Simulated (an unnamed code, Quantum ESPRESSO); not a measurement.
# Evanescent states of KTaO3, cubic perovskite type, lattice constant set to 3.851 Å, part 3 of 4

Aim: how fast states decay in the gap of KTaO3, cubic perovskite type, lattice constant set to 3.851 Å.

Quantum ESPRESSO 7.5; plane-wave DFT, LDA, JTH PAW pseudopotentials; cross-check by the unnamed code with PAW datasets.

So far. Step 2 (Ground state): The run needed 14 iterations to bring the estimated error under 1e-09 Ry.

**4. Complex band structure, with epsproj = 0.001**

Level of this step: complex band structure by pwcond; plane-wave DFT, LDA, JTH PAW pseudopotentials (Quantum ESPRESSO).

How much does a setting matter? One run is repeated with a change.

File cbs.w.in:

```
&inputcond
  outdir = './out'
  prefixl = 'scf'
  band_file = 'cbs.w'
  ikind = 0
  ewind = 4.0
  epsproj = 0.001
  nz1 = 7
  energy0 = 4.93
  denergy = -0.17
/
4
  0.00000000 0.00000000 1.00000000
  0.50000000 0.00000000 1.00000000
  0.50000000 0.50000000 1.00000000
  0.25000000 0.00000000 1.00000000
42
```

The run is started by

```bash
> OMP_NUM_THREADS=1 mpirun -n 2 pwcond.x -in cbs.w.in > cbs.w.out
```

Output:

```text
[banner, memory and clock lines left out]
Program PWCOND v.7.5 starts
[citation notice left out]

[...]
./out/scf.save/
     file K.LDA_PW-JTH.UPF: wavefunction(s)  3S 4S 3P 4P 0D renormalized
     file O.LDA_PW-JTH.UPF: wavefunction(s)  0S 2P 0P renormalized
     file Ta.LDA_PW-JTH.UPF: wavefunction(s)  5S 6S 5P 6P 5D 0D renormalized

     IMPORTANT: XC functional enforced from input :
     Exchange-correlation= PW
                           (   1   4   0   0   0   0   0)
     Any further DFT definition will be discarded
     Please, verify this is what you really want

     Check: negative core charge=   -0.000003
     Reading collected, re-writing distributed wavefunctions

===== INPUT FILE containing the left lead =====

     GEOMETRY:

     lattice parameter (alat)  =       7.2773  a.u.
     the volume                =     385.4048 (a.u.)^3
     the cross section         =      52.9596 (a.u.)^2
     l of the unit cell        =       1.0000 (alat)
     number of atoms/cell      =            5
     number of atomic types    =            3

     crystal axes: (cart. coord. in units of alat)
               a(1) = (  1.0000  0.0000  0.0000 )
               a(2) = (  0.0000  1.0000  0.0000 )
               a(3) = (  0.0000  0.0000  1.0000 )

   Cartesian axes

     site n.     atom                  positions (alat units)
          1        K      tau(  1)=(  0.0000  0.0000  1.0000  )
          2        O      tau(  2)=(  0.5000  0.5000  1.0000  )
          3        Ta     tau(  3)=(  0.5000  0.5000  0.5000  )
          4        O      tau(  4)=(  0.5000  0.0000  0.5000  )
          5        O      tau(  5)=(  0.0000  0.5000  0.5000  )

     nr1s                      =           32
     nr2s                      =           32
     nr3s                      =           32
     nr1sx                     =           32
     nr2sx                     =           32
     nr3sx                     =           32
     nr1                       =           45
     nr2                       =           45
     nr3                       =           45
     nr1x                      =           45
     nr2x                      =           45
     nr3x                      =           45

 _______________________________
  Radii of nonlocal spheres:

     type       ibeta     ang. mom.          radius (alat units)
       K          1         0                    0.2925
       K          2         0                    0.2925
       K          3         1                    0.2925
       K          4         1                    0.2925
       K          5         2                    0.2925
       O          1         0                    0.1941
       O          2         0                    0.1941
       O          3         1                    0.1941
       O          4         1                    0.1941
       Ta         1         0                    0.3287
       Ta         2         0                    0.3287
       Ta         3         1                    0.3287
       Ta         4         1                    0.3287
       Ta         5         2                    0.3287
       Ta         6         2                    0.3287
----- General information -----

----- Complex band structure calculation -----

     nrx                       =           32
     nry                       =           32
     nz1                       =            7

     energy0               =         4.9E+00
     denergy               =        -1.7E-01
     nenergy               =         42
     ecut2d                =         4.5E+01
     ewind                 =         4.0E+00
     epsproj               =         1.0E-03

     number of k_|| points=    4
                       cryst. coord.
        k(    1) = (   0.0000000   0.0000000), wk =   0.2500000
        k(    2) = (   0.5000000   0.0000000), wk =   0.2500000
        k(    3) = (   0.5000000   0.5000000), wk =   0.2500000
        k(    4) = (   0.2500000   0.0000000), wk =   0.2500000
----- Information about left lead -----

     nocros                   =           21
     noins                    =           34
     norb                     =           76
     norbf                    =           76
     nrz                      =           32

      iorb      type   ibeta   ang. mom.   m       position (alat)
        1        1       1        0        1   taunew(   1)=(  0.0000  0.0000  0.0000)
        2        1       2        0        1   taunew(   2)=(  0.0000  0.0000  0.0000)
[...]
76        2       4        1        3   taunew(  76)=(  0.5000  0.5000  1.0000)
    k slab    z(k)  z(k+1)     crossing(iorb=1,norb)
    1   0.0000 0.0312 0.0312   1111111111111111111110000000000000000000000000000000000000000000000000000000
    2   0.0312 0.0625 0.0312   1111111111111111111110000000000000000000000000000000000000000000000000000000
[...]
32   0.9688 1.0000 0.0312   0000000000000000000000000000000000000000000000000000000111111111111111111111
 ngper, shell number =          185          28
 ngper, n2d =          185          70
---  E-Ef =    4.9300000  k =    0.0000000   0.0000000
---  ie =          1  ik =          1
 Nchannels of the left tip =            2
 Right moving states:
   k1(2pi/a)   k2(2pi/a)   E-Ef (eV)
   0.3447123  -0.0000000   4.9300000
   0.3447123  -0.0000000   4.9300000
 Left moving states:
   k1(2pi/a)   k2(2pi/a)   E-Ef (eV)
  -0.3447123  -0.0000000   4.9300000
  -0.3447123  -0.0000000   4.9300000

---  E-Ef =    4.7600000  k =    0.0000000   0.0000000
---  ie =          2  ik =          1
 Nchannels of the left tip =            2
 Right moving states:
   k1(2pi/a)   k2(2pi/a)   E-Ef (eV)
   0.3254386  -0.0000000   4.7600000
   0.3254386  -0.0000000   4.7600000
 Left moving states:
   k1(2pi/a)   k2(2pi/a)   E-Ef (eV)
  -0.3254386  -0.0000000   4.7600000
  -0.3254386  -0.0000000   4.7600000
[... further energies and points left out ...]
---  E-Ef =   -1.8700000  k =    0.2500000   0.0000000
---  ie =         41  ik =          4
 Nchannels of the left tip =            0
 Right moving states:
   k1(2pi/a)   k2(2pi/a)   E-Ef (eV)
 Left moving states:
   k1(2pi/a)   k2(2pi/a)   E-Ef (eV)

---  E-Ef =   -2.0400000  k =    0.2500000   0.0000000
---  ie =         42  ik =          4
 Nchannels of the left tip =            2
 Right moving states:
   k1(2pi/a)   k2(2pi/a)   E-Ef (eV)
  -0.0233429   0.0000000  -2.0400000
  -0.0959097   0.0000000  -2.0400000
 Left moving states:
   k1(2pi/a)   k2(2pi/a)   E-Ef (eV)
   0.0233429   0.0000000  -2.0400000
   0.0959097   0.0000000  -2.0400000

[...]
```

Hardware: 2 MPI ranks of Intel Xeon Platinum 8488C (Sapphire Rapids), shared host.

The changed values were drawn from a wide range, not chosen for quality; the comparison shows what they did here together.

Beside the run it was changed from:

| quantity | this run | unchanged run | difference |
| --- | --- | --- | --- |
| peak of the smallest κ at the zone centre (Å⁻¹) | 0.234 | 0.236 | -0.0020 |
| peak of the smallest κ at (1/2, 0) (Å⁻¹) | 0.258 | 0.259 | -0.0010 |

The physical values in this table move by up to 0.85 %.

**5. Complex band structure, with kind = 1**

Another try, with an input changed as a hurried user might.

File cbs.bad.in:

```
&inputcond
  outdir = './out'
  prefixl = 'scf'
  band_file = 'cbs.bad'
  ikind = 0
  ewind = 4.0
  epsproj = 1e-05
  nz1 = 7
  kind = 1
  energy0 = 4.93
  denergy = -0.17
/
4
  0.00000000 0.00000000 1.00000000
  0.50000000 0.00000000 1.00000000
  0.50000000 0.50000000 1.00000000
  0.25000000 0.00000000 1.00000000
42
```

The run is started by

```bash
> OMP_NUM_THREADS=1 mpirun -n 2 pwcond.x -in cbs.bad.in > cbs.bad.out
```

Output:

```text
[banner, memory and clock lines left out]
Program PWCOND v.7.5 starts

          URL

 %%%%%%%%%%%%%%%%%%%%%%%%%%%%%%%%%%%%%%%%%%%%%%%%%%%%%%%%%%%%%%%%%%%%%%%%%%%%%%
     Error in routine do_cond (5010):
     reading inputcond namelist
 %%%%%%%%%%%%%%%%%%%%%%%%%%%%%%%%%%%%%%%%%%%%%%%%%%%%%%%%%%%%%%%%%%%%%%%%%%%%%%

     stopping ...
[the rest left out]
```

The job ended (2 MPI ranks).

The program refused the input before any cycle.

A key was misspelt on purpose.

The message: “do_cond (5010): reading inputcond namelist”. The namelist reader stops at a key that the namelist doesn't hold; the line has to be put right or, where the proper key already stands in the input, deleted.

(Part 3 of 4 ends here.)

[Logs are printed without paths, hosts, clocks, repeated set-up lines and the standing remarks that a program may print on its own settings, such as how far it seeks lower states.]

[Hosts, paths, dates, database ids (printed as entryN), source tags and the programs' standing remarks are cut or masked in the printed files.]

[Maps of the electrostatic potential energy from the unnamed code leave out the sawtooth potential of an applied field or a dipole correction, so their vacuum need not be flat; planar profiles and work functions include it.]
